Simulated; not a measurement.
**(CH2)4 chain with amine ends, between Au (111) faces with adatoms: one junction on several settings**

Which setting matters most for the conductance?

Program: an electronic-structure code. Level of theory: DFT PBE, plane waves, PAW; relaxation of a junction, electrodes held but for their tips, in the first sound run; inputs show where later runs differ. Results are calculated unless marked as measured.

## (1) The structure

The cell holds 65 atoms: 47 Au, 2 N, 4 C and 12 H. Its edges and angles: a = 8.825 Å, b = 8.825 Å, c = 23.963 Å, α = 90.0°, β = 90.0°, γ = 60.0°. Electrodes: Au (111) 3x3 face with an adatom; the apex atoms were set 9.888 Å apart; the free molecule is NCCCCN. Regions: lower lead, 28 atoms (28 Au); bridge, 18 atoms (2 N, 4 C and 12 H); upper lead, 19 atoms (19 Au). The structure is stacked along c, and the current runs across the ab planes.

## (2) Relaxation of the scattering region, 65 atoms

The bridge and the electrodes' tips relax, while 45 atoms stay at the lead's spacing, so that the ends still repeat as a lead.

Input file input.yaml:

```yaml
crystal:
  lattice:
    - [8.8246926292, 0.0, 0.0]
    - [4.4123463146, 7.6424079975, 0.0]
    - [0.0, 0.0, 23.9628209481]
  atoms:
    - { symbol: Au, position: [0.833333333, 0.833333333, 0.0] }
    - { symbol: Au, position: [0.833333333, 0.166666667, 0.0] }
    - { symbol: Au, position: [0.833333333, 0.5, 0.0] }
    - { symbol: Au, position: [0.166666667, 0.833333333, 0.0] }
    - { symbol: Au, position: [0.166666667, 0.166666667, 0.0] }
    - { symbol: Au, position: [0.166666667, 0.5, 0.0] }
    - { symbol: Au, position: [0.5, 0.833333333, 0.0] }
    - { symbol: Au, position: [0.5, 0.166666667, 0.0] }
    - { symbol: Au, position: [0.5, 0.5, 0.0] }
    - { symbol: Au, position: [0.944444444, 0.944444444, 0.100229315] }
    - { symbol: Au, position: [0.944444444, 0.277777778, 0.100229315] }
    - { symbol: Au, position: [0.944444444, 0.611111111, 0.100229315] }
    - { symbol: Au, position: [0.277777778, 0.944444444, 0.100229315] }
    - { symbol: Au, position: [0.277777778, 0.277777778, 0.100229315] }
    - { symbol: Au, position: [0.277777778, 0.611111111, 0.100229315] }
    - { symbol: Au, position: [0.611111111, 0.944444444, 0.100229315] }
    - { symbol: Au, position: [0.611111111, 0.277777778, 0.100229315] }
    - { symbol: Au, position: [0.611111111, 0.611111111, 0.100229315] }
    - { symbol: Au, position: [0.055555556, 0.055555556, 0.200458629] }
    - { symbol: Au, position: [0.055555556, 0.388888889, 0.200458629] }
    - { symbol: Au, position: [0.055555556, 0.722222222, 0.200458629] }
    - { symbol: Au, position: [0.388888889, 0.055555556, 0.200458629] }
    - { symbol: Au, position: [0.388888889, 0.388888889, 0.200458629] }
    - { symbol: Au, position: [0.388888889, 0.722222222, 0.200458629] }
    - { symbol: Au, position: [0.722222222, 0.055555556, 0.200458629] }
    - { symbol: Au, position: [0.722222222, 0.388888889, 0.200458629] }
    - { symbol: Au, position: [0.722222222, 0.722222222, 0.200458629] }
    - { symbol: Au, position: [0.5, 0.5, 0.293671892] }
    - { symbol: "N", position: [0.38860867, 0.500001719, 0.37650113] }
    - { symbol: C, position: [0.50666703, 0.500002803, 0.41907095] }
    - { symbol: C, position: [0.438117884, 0.500003872, 0.477627191] }
    - { symbol: C, position: [0.561878443, 0.500003593, 0.522372846] }
    - { symbol: C, position: [0.493329801, 0.500003723, 0.580929089] }
    - { symbol: "N", position: [0.611389493, 0.500002185, 0.62349889] }
    - { symbol: H, position: [0.267181131, 0.606480544, 0.381631235] }
    - { symbol: H, position: [0.373660132, 0.393523035, 0.381631749] }
    - { symbol: H, position: [0.636213715, 0.384550424, 0.413225579] }
    - { symbol: H, position: [0.520761148, 0.61545512, 0.41322513] }
    - { symbol: H, position: [0.423479749, 0.384495012, 0.483027224] }
    - { symbol: H, position: [0.30797134, 0.615513625, 0.483026971] }
    - { symbol: H, position: [0.576516272, 0.615512683, 0.516972943] }
    - { symbol: H, position: [0.692025074, 0.384494064, 0.516972928] }
    - { symbol: H, position: [0.479234467, 0.384552002, 0.586774576] }
    - { symbol: H, position: [0.363783713, 0.615456661, 0.586774785] }
    - { symbol: H, position: [0.732816739, 0.39352334, 0.618368271] }
    - { symbol: H, position: [0.626338263, 0.606481014, 0.61836888] }
    - { symbol: Au, position: [0.5, 0.5, 0.706328108] }
    - { symbol: Au, position: [0.277777778, 0.277777778, 0.799541371] }
    - { symbol: Au, position: [0.277777778, 0.611111111, 0.799541371] }
    - { symbol: Au, position: [0.277777778, 0.944444444, 0.799541371] }
    - { symbol: Au, position: [0.611111111, 0.277777778, 0.799541371] }
    - { symbol: Au, position: [0.611111111, 0.611111111, 0.799541371] }
    - { symbol: Au, position: [0.611111111, 0.944444444, 0.799541371] }
    - { symbol: Au, position: [0.944444444, 0.277777778, 0.799541371] }
    - { symbol: Au, position: [0.944444444, 0.611111111, 0.799541371] }
    - { symbol: Au, position: [0.944444444, 0.944444444, 0.799541371] }
    - { symbol: Au, position: [0.388888889, 0.388888889, 0.899770685] }
    - { symbol: Au, position: [0.388888889, 0.722222222, 0.899770685] }
    - { symbol: Au, position: [0.388888889, 0.055555556, 0.899770685] }
    - { symbol: Au, position: [0.722222222, 0.388888889, 0.899770685] }
    - { symbol: Au, position: [0.722222222, 0.722222222, 0.899770685] }
    - { symbol: Au, position: [0.722222222, 0.055555556, 0.899770685] }
    - { symbol: Au, position: [0.055555556, 0.388888889, 0.899770685] }
    - { symbol: Au, position: [0.055555556, 0.722222222, 0.899770685] }
    - { symbol: Au, position: [0.055555556, 0.055555556, 0.899770685] }
kpoints:
  mp_grid: { grid: [2, 2, 1] }
scf:
  occupations: { method: fermi_dirac, width: 0.1 }
hamiltonian:
  xc: pbe
relax:
  constraints:
    - { sites: [0, 1, 2, 3, 4, 5, 6, 7, 8, 9, 10, 11, 12, 13, 14, 15, 16, 17, 18, 19, 20, 21, 22, 23, 24, 25, 26, 47, 48, 49, 50, 51, 52, 53, 54, 55, 56, 57, 58, 59, 60, 61, 62, 63, 64] }
  f_tol: 0.05
  max_steps: 35
```

On the command line:

```bash
> dft run input.yaml --threads 16 --pin off --max-ram 61440MiB --backend cuda --events-out ev --progress --plain --runs-dir out --max-vram 78GiB
```

Numbers of over 12 decimals in the logs are rounded to 6 here.

The program printed:

```text
Warning: the atoms were moved onto the symmetric positions of the space group found under crystal.symmetry.tolerance 1.0e-5 (fractional; no operation is sought that the atoms, as they stand in a round, miss by more than twice it, and no atom is moved by as much as it), and the run uses the moved positions. Before a round's move an operation carried an atom to 4.59e-5 Å from where it should land, the largest such dist [...]
[...]
SCF 1 converged in 7 iterations: F = -619975.653239 eV  dr2 = 2.67e-5
[...]
SCF 2 converged in 6 iterations: F = -619975.749230 eV  dr2 = 1.89e-5
[...]
SCF 3 converged in 5 iterations: F = -619975.840454 eV  dr2 = 1.79e-5
[...]
SCF 4 converged in 8 iterations: F = -619975.839896 eV  dr2 = 8.96e-9
[...]
SCF 5 converged in 7 iterations: F = -619975.845799 eV  dr2 = 4.21e-8
[...]
SCF 6 converged in 7 iterations: F = -619975.851047 eV  dr2 = 5.48e-8
[...]
SCF 7 converged in 7 iterations: F = -619975.853135 eV  dr2 = 4.33e-8
[...]
SCF 8 converged in 7 iterations: F = -619975.854760 eV  dr2 = 3.24e-8
[...]
SCF 9 converged in 8 iterations: F = -619975.854632 eV  dr2 = 2.11e-8
[...]
SCF 10 converged in 7 iterations: F = -619975.856912 eV  dr2 = 3.34e-8
[...]
SCF converged after 7 iterations
[...]
- { symbol: Au, position: [0.166666667, 0.5, -2.636779650397522e-17] }
    - { symbol: Au, position: [0.5, 0.833333333, -2.636779650397522e-17] }
    - { symbol: Au, position: [0.5, 0.166667, -2.636779650397522e-17] }
    - { symbol: Au, position: [0.5, 0.5, -2.636779650397522e-17] }
    - { symbol: Au, position: [0.944444, 0.944444444, 0.100229] }
    - { symbol: Au, position: [0.944444444, 0.277778, 0.100229] }
    - { symbol: Au, position: [0.944444, 0.611111, 0.100229] }
    - { symbol: Au, position: [0.277777778, 0.944444444, 0.100229] }
    - { symbol: Au, position: [0.277778, 0.277778, 0.100229] }
    - { symbol: Au, position: [0.277777778, 0.611111, 0.100229] }
    - { symbol: Au, position: [0.611111, 0.944444444, 0.100229] }
    - { symbol: Au, position: [0.611111, 0.277778, 0.100229] }
    - { symbol: Au, position: [0.611111111, 0.611111, 0.100229] }
    - { symbol: Au, position: [0.055556, 0.055556, 0.200459] }
    - { symbol: Au, position: [0.055556, 0.388888889, 0.200459] }
    - { symbol: Au, position: [0.055556, 0.722222, 0.200459] }
    - { symbol: Au, position: [0.388889, 0.055556, 0.200459] }
    - { symbol: Au, position: [0.388889, 0.388888889, 0.200459] }
    - { symbol: Au, position: [0.388889, 0.722222, 0.200459] }
    - { symbol: Au, position: [0.722222222, 0.055556, 0.200459] }
    - { symbol: Au, position: [0.722222, 0.388888889, 0.200459] }
    - { symbol: Au, position: [0.722222, 0.722222, 0.200459] }
    - { symbol: Au, position: [0.514741, 0.491490, 0.289534] }
    - { symbol: N, position: [0.391995, 0.521135, 0.372977] }
    - { symbol: C, position: [0.507734, 0.507791, 0.419370] }
    - { symbol: C, position: [0.435822, 0.508749, 0.477137] }
    - { symbol: C, position: [0.564178, 0.491251, 0.522863] }
    - { symbol: C, position: [0.492266, 0.492209, 0.580630] }
    - { symbol: N, position: [0.608005, 0.478865, 0.627023] }
    - { symbol: H, position: [0.277507, 0.638369, 0.373292] }
    - { symbol: H, position: [0.359403, 0.425160, 0.375176] }
    - { symbol: H, position: [0.633514, 0.386847, 0.413132] }
    - { symbol: H, position: [0.533893, 0.616617, 0.414898] }
    - { symbol: H, position: [0.408152, 0.400171, 0.480467] }
    - { symbol: H, position: [0.309870, 0.630579, 0.483221] }
    - { symbol: H, position: [0.591848, 0.599829, 0.519533] }
    - { symbol: H, position: [0.690130, 0.369421, 0.516779] }
    - { symbol: H, position: [0.466107, 0.383383, 0.585102] }
    - { symbol: H, position: [0.366486, 0.613153, 0.586868] }
    - { symbol: H, position: [0.722493, 0.361631, 0.626708] }
    - { symbol: H, position: [0.640597, 0.574840, 0.624824] }
    - { symbol: Au, position: [0.485259, 0.508510, 0.710466] }
    - { symbol: Au, position: [0.277778, 0.277778, 0.799541] }
    - { symbol: Au, position: [0.277777778, 0.611111, 0.799541] }
    - { symbol: Au, position: [0.277777778, 0.944444444, 0.799541] }
    - { symbol: Au, position: [0.611111, 0.277778, 0.799541] }
    - { symbol: Au, position: [0.611111111, 0.611111, 0.799541] }
    - { symbol: Au, position: [0.611111, 0.944444444, 0.799541] }
    - { symbol: Au, position: [0.944444444, 0.277778, 0.799541] }
    - { symbol: Au, position: [0.944444, 0.611111, 0.799541] }
    - { symbol: Au, position: [0.944444, 0.944444444, 0.799541] }
    - { symbol: Au, position: [0.388889, 0.388888889, 0.899771] }
    - { symbol: Au, position: [0.388889, 0.722222, 0.899771] }
    - { symbol: Au, position: [0.388889, 0.055556, 0.899771] }
    - { symbol: Au, position: [0.722222, 0.388888889, 0.899771] }
    - { symbol: Au, position: [0.722222, 0.722222, 0.899771] }
    - { symbol: Au, position: [0.722222222, 0.055556, 0.899771] }
    - { symbol: Au, position: [0.055556, 0.388888889, 0.899771] }
    - { symbol: Au, position: [0.055556, 0.722222, 0.899771] }
    - { symbol: Au, position: [0.055556, 0.055556, 0.899771] }
```

The job ended after 15 s (1 × NVIDIA GB200 with 16 threads of Arm Neoverse V2, shared host; peak memory 1.6 GiB; 41 s of CPU time).

This run has no spin polarisation although its electron count is odd.

The steps of the relaxation:

```tsv
step	energy less that of the first step (eV)	largest force component (eV/Å)
1	0.0000	0.9032
2	-0.0960	0.9664
3	-0.1872	0.1463
4	-0.1867	0.2145
5	-0.1926	0.0502
6	-0.1978	0.0435
7	-0.1999	0.0275
8	-0.2015	0.0253
9	-0.2014	0.1286
10	-0.2037	0.0229
```

Relaxation steps 4, 9 were tried and not accepted.

The atoms that moved most (Å):

```tsv
atom	dx	dy	dz	length
H45	-0.232	-0.244	0.200	0.391
H35	0.232	0.244	-0.200	0.391
H46	-0.014	-0.242	0.155	0.287
H36	0.014	0.242	-0.155	0.287
N34	-0.123	-0.162	0.084	0.220
N29	0.123	0.162	-0.084	0.220
Au28	0.093	-0.065	-0.099	0.150
Au47	-0.093	0.065	0.099	0.150
```

This step gave:

- energy at zero smearing: -619975.3553 eV

The largest force component on a free atom ends at 0.023 eV/Å, under the limit of 0.05. The apex atoms end 10.09 Å apart, and their nearest bridge atoms lie at 2.23 Å (Au–N) and 2.23 Å (Au–N).

## (3) Transmission between the leads, setting PBE, 4x4, 420 eV, cutoff 420 eV

This step: DFT PBE, plane waves, PAW; transmission of a junction between electrodes.

The cell is now read as a scatterer between two semi-infinite leads, named by two sites one period apart. The scattering states in its self-consistent potential are matched to the leads' states at each energy. A mesh across the current samples the surface zone of the faces.

input.yaml: that of step 2 with these lines changed.

```diff
@@ -33,22 +33,22 @@
     - { symbol: Au, position: [0.722222222, 0.722222222, 0.200458629] }
-    - { symbol: Au, position: [0.5, 0.5, 0.293671892] }
-    - { symbol: "N", position: [0.38860867, 0.500001719, 0.37650113] }
-    - { symbol: C, position: [0.50666703, 0.500002803, 0.41907095] }
-    - { symbol: C, position: [0.438117884, 0.500003872, 0.477627191] }
-    - { symbol: C, position: [0.561878443, 0.500003593, 0.522372846] }
-    - { symbol: C, position: [0.493329801, 0.500003723, 0.580929089] }
-    - { symbol: "N", position: [0.611389493, 0.500002185, 0.62349889] }
-    - { symbol: H, position: [0.267181131, 0.606480544, 0.381631235] }
-    - { symbol: H, position: [0.373660132, 0.393523035, 0.381631749] }
-    - { symbol: H, position: [0.636213715, 0.384550424, 0.413225579] }
-    - { symbol: H, position: [0.520761148, 0.61545512, 0.41322513] }
-    - { symbol: H, position: [0.423479749, 0.384495012, 0.483027224] }
-    - { symbol: H, position: [0.30797134, 0.615513625, 0.483026971] }
-    - { symbol: H, position: [0.576516272, 0.615512683, 0.516972943] }
-    - { symbol: H, position: [0.692025074, 0.384494064, 0.516972928] }
-    - { symbol: H, position: [0.479234467, 0.384552002, 0.586774576] }
-    - { symbol: H, position: [0.363783713, 0.615456661, 0.586774785] }
-    - { symbol: H, position: [0.732816739, 0.39352334, 0.618368271] }
-    - { symbol: H, position: [0.626338263, 0.606481014, 0.61836888] }
-    - { symbol: Au, position: [0.5, 0.5, 0.706328108] }
+    - { symbol: Au, position: [0.5147406181, 0.491490251, 0.289533848] }
+    - { symbol: "N", position: [0.3919947339, 0.5211352068, 0.3729767] }
+    - { symbol: C, position: [0.5077336324, 0.507790674, 0.4193696724] }
+    - { symbol: C, position: [0.435821544, 0.5087494751, 0.4771371276] }
+    - { symbol: C, position: [0.564178456, 0.4912505249, 0.5228628724] }
+    - { symbol: C, position: [0.4922663676, 0.492209326, 0.5806303276] }
+    - { symbol: "N", position: [0.6080052661, 0.4788647932, 0.6270233] }
+    - { symbol: H, position: [0.2775069589, 0.638369385, 0.3732916449] }
+    - { symbol: H, position: [0.3594033651, 0.4251602099, 0.375175538] }
+    - { symbol: H, position: [0.6335140886, 0.3868465068, 0.4131324723] }
+    - { symbol: H, position: [0.533892827, 0.6166165587, 0.4148984239] }
+    - { symbol: H, position: [0.4081518497, 0.4001705683, 0.4804668845] }
+    - { symbol: H, position: [0.3098702804, 0.6305793305, 0.483221484] }
+    - { symbol: H, position: [0.5918481503, 0.5998294317, 0.5195331155] }
+    - { symbol: H, position: [0.6901297196, 0.3694206695, 0.516778516] }
+    - { symbol: H, position: [0.466107173, 0.3833834413, 0.5851015761] }
+    - { symbol: H, position: [0.3664859114, 0.6131534932, 0.5868675277] }
+    - { symbol: H, position: [0.7224930411, 0.361630615, 0.6267083551] }
+    - { symbol: H, position: [0.6405966349, 0.5748397901, 0.624824462] }
+    - { symbol: Au, position: [0.4852593819, 0.508509749, 0.710466152] }
     - { symbol: Au, position: [0.277777778, 0.277777778, 0.799541371] }
@@ -72,3 +72,3 @@
 kpoints:
-  mp_grid: { grid: [2, 2, 1] }
+  mp_grid: { grid: [4, 4, 1] }
 scf:
@@ -77,6 +77,10 @@
   xc: pbe
-relax:
-  constraints:
-    - { sites: [0, 1, 2, 3, 4, 5, 6, 7, 8, 9, 10, 11, 12, 13, 14, 15, 16, 17, 18, 19, 20, 21, 22, 23, 24, 25, 26, 47, 48, 49, 50, 51, 52, 53, 54, 55, 56, 57, 58, 59, 60, 61, 62, 63, 64] }
-  f_tol: 0.05
-  max_steps: 35
+output:
+  transmission:
+    leads: [[56, 8]]
+    e_range: [-0.42, 0.42]
+    de: 0.035
+    kmesh: [4, 4]
+  write_potential: true
+  write_density: true
+  volumetric_format: npy
```

The program printed:

```text
[...]
Crystal: 65 atoms, lattice volume = 1616.098 Å³
Basis set: ecut = 420 eV, 31611 PW (Γ)
Bands: 559, of which v1, the nominal top of the filled ones, is band 466 counted from 1 (465 counted from 0)
Symmetry: 2 space group operations
[...]
k-points: 10 of 16
[...]
SCF iter   1: F=—  HF=-619977.881028 eV  |F-HF|=—  |Δ(HF+E_count)|=         —  Δρ=3.34e-3  dr2=2.07e0  ethr=1.77e-3  ⟨swp⟩=5.8  Hψ=20738  notcnv=0  defer=335
[...]
SCF iter   8: F=-619977.585069 eV  HF=-619977.585069 eV  |F-HF|=2.60e-8  |Δ(HF+E_count)|=   2.35e-7  Δρ=2.32e-6  dr2=9.61e-8  ethr=1.07e-11  ⟨swp⟩=12.9  Hψ=24744  notcnv=0
SCF 1 converged in 8 iterations: F = -619977.585069 eV  dr2 = 9.61e-8
[...]
transmission: 36 of 360 steps passed
transmission: 76 of 360 steps passed
[...]
transmission: 360 of 360 steps passed
[...]
SCF converged after 8 iterations
[...]
--- Transmission ---
  basis      : 595 plane waves across, 36 finite elements along
  points     : 10, standing for a mesh of 4 x 4
  on the GPU : 10 of these points
  filling    : by the input's occupations and mesh, since the crystals that have channels conduct as metals do. If one of these is a semiconductor, that mesh has misplaced its level
  energies   : 25 from -0.420000 to 0.420000 eV about the Fermi level, 0.035000 eV apart; the leads are filled to 0.000000 eV, and channels, transmission and decay are at 0.000000 eV
  crystal 0  : Au9, at the sites [56, 8], period 2.4018 Å, over 12.01 Å; its Hamiltonian steps by up to 45.0 meV: too much for a lead, lay more layers or, if its atoms are ordered, name the step of that order
    offset         : up to 0.0000 Å between an atom of the period and one for which it stands
    filled         : 46.7 meV under the level at which it is neutral
    channels       : 7.687500e0 a spin
    conductance    : 8.7940e14 S/m² at 300 K; may be off by some 0.0 % by where its bands' edges are placed, 11.6 % from the k-mesh, 0.0 % from the distance to neutral
  junction   : crystal 0 to crystal 0, 0.50 to 22.06 Å
    transmission   : 2.410155e-3 a spin
    conductance    : 2.8063e11 S/m² at 300 K (1.9928e11 on every other point, 2.7874e11 on every other energy)
    error estimate : 0.7 % from the energy spacing and 35.3 % from band edges of the leads and from resonances (wavevectors taken as independent; lower de), 60.8 % from the k-mesh, 19.4 % from the steps of its leads' Hamiltonians or their offsets (lay more layers), 4.0 % from the distance to neutral
    resistance     : 3.5622e0 Ω µm² beyond half of each lead's own
```

Run time: 2.7 min. Hardware: 1 × NVIDIA GB200 with 16 threads; peak memory 9.3 GiB.

This step gave:

```
energy at zero smearing                                      : -619977.3196 eV
transmission at the energy nearest the Fermi level, one spin : 0.002410
step of the lead's Hamiltonian                               : 45 meV
conductance of the junction                                  : 0.002443 G₀
conductance of the bulk lead, a 3×3 cell, mean over the mesh : 7.655 G₀
channels of the bulk lead, one spin, mean over the mesh      : 7.688
```

Transmission, one spin against energy, zero at the Fermi level:

```tsv
energy (eV)	transmission, one spin
-0.420	0.00313
-0.385	0.00255
-0.350	0.00229
-0.315	0.00224
-0.245	0.00224
-0.210	0.00223
-0.175	0.00210
-0.140	0.00232
-0.105	0.00229
-0.070	0.00236
-0.035	0.00237
0.000	0.00241
0.035	0.00248
0.070	0.00257
0.105	0.00260
0.140	0.00283
0.175	0.00310
0.210	0.00353
0.245	0.00527
0.315	0.00175
0.350	0.00138
0.385	0.00131
0.420	0.00128
```

Table of open channels of the lead, one spin by energy, zero at the Fermi level:

```tsv
energy (eV)	open channels of the lead, one spin
-0.420	5.81
-0.385	6.56
-0.350	6.56
-0.315	6.44
-0.245	7.69
-0.210	7.69
-0.175	7.44
-0.140	7.69
-0.105	7.69
-0.070	7.62
-0.035	7.69
0.000	7.69
0.035	7.69
0.070	7.69
0.105	7.44
0.140	7.69
0.175	7.69
0.210	7.69
0.245	7.69
0.315	7.31
0.350	7.31
0.385	7.31
0.420	7.31
```

Planar mean of the electrostatic potential energy, less the Fermi level against z:

```tsv
z (Å)	planar mean of the electrostatic potential energy, less the Fermi level (eV)
0.0	-16.2
0.5	-10.2
1.0	-0.0652
1.5	-1.31
2.0	-12.3
2.5	-16.0
3.0	-8.25
3.5	0.394
4.0	-3.01
4.5	-13.9
5.0	-15.0
5.5	-5.41
6.0	2.34
6.5	2.61
7.0	2.24
7.5	2.66
8.0	3.31
8.5	2.40
9.0	0.918
9.5	1.51
10.0	0.706
10.5	1.72
11.0	1.64
11.5	0.599
12.0	1.23
12.5	0.501
13.0	1.66
13.5	1.64
14.0	0.605
14.5	1.38
15.0	0.956
15.5	2.56
16.0	3.25
16.5	2.59
17.0	2.22
17.5	2.66
18.0	2.17
18.5	-6.25
19.0	-15.0
19.5	-13.4
20.0	-2.32
20.5	0.208
21.0	-9.20
21.5	-16.1
22.0	-11.7
22.5	-0.801
23.0	-0.530
23.5	-11.3
```

By hand: the program gives 2.8063 × 10^11 S/m² over the cell's cross-section of 67.44 Å² = 6.744 × 10^-19 m², so one cell conducts 1.893 × 10^-7 S. Divided by G0 = 2e²/h = 7.748 × 10^-5 S this is 0.00244 G0, a resistance of 5284 kΩ.

The conductance is 0.00244 G₀. The value hangs on where a semilocal functional puts the molecule's levels, which is known only roughly. The lead's Hamiltonian steps by 45.0 meV, which the program calls too much for a lead. The largest term of the program's error estimate is 61 %, from the k-mesh.

(Continued in part 2 of 4.)

[Logs are printed without paths, hosts, clocks, repeated set-up lines and the standing remarks that a program may print on its own settings, such as how far it seeks lower states.]

[Hosts, paths, dates, database ids (printed as entryN), source tags and the programs' standing remarks are cut or masked in the printed files.]
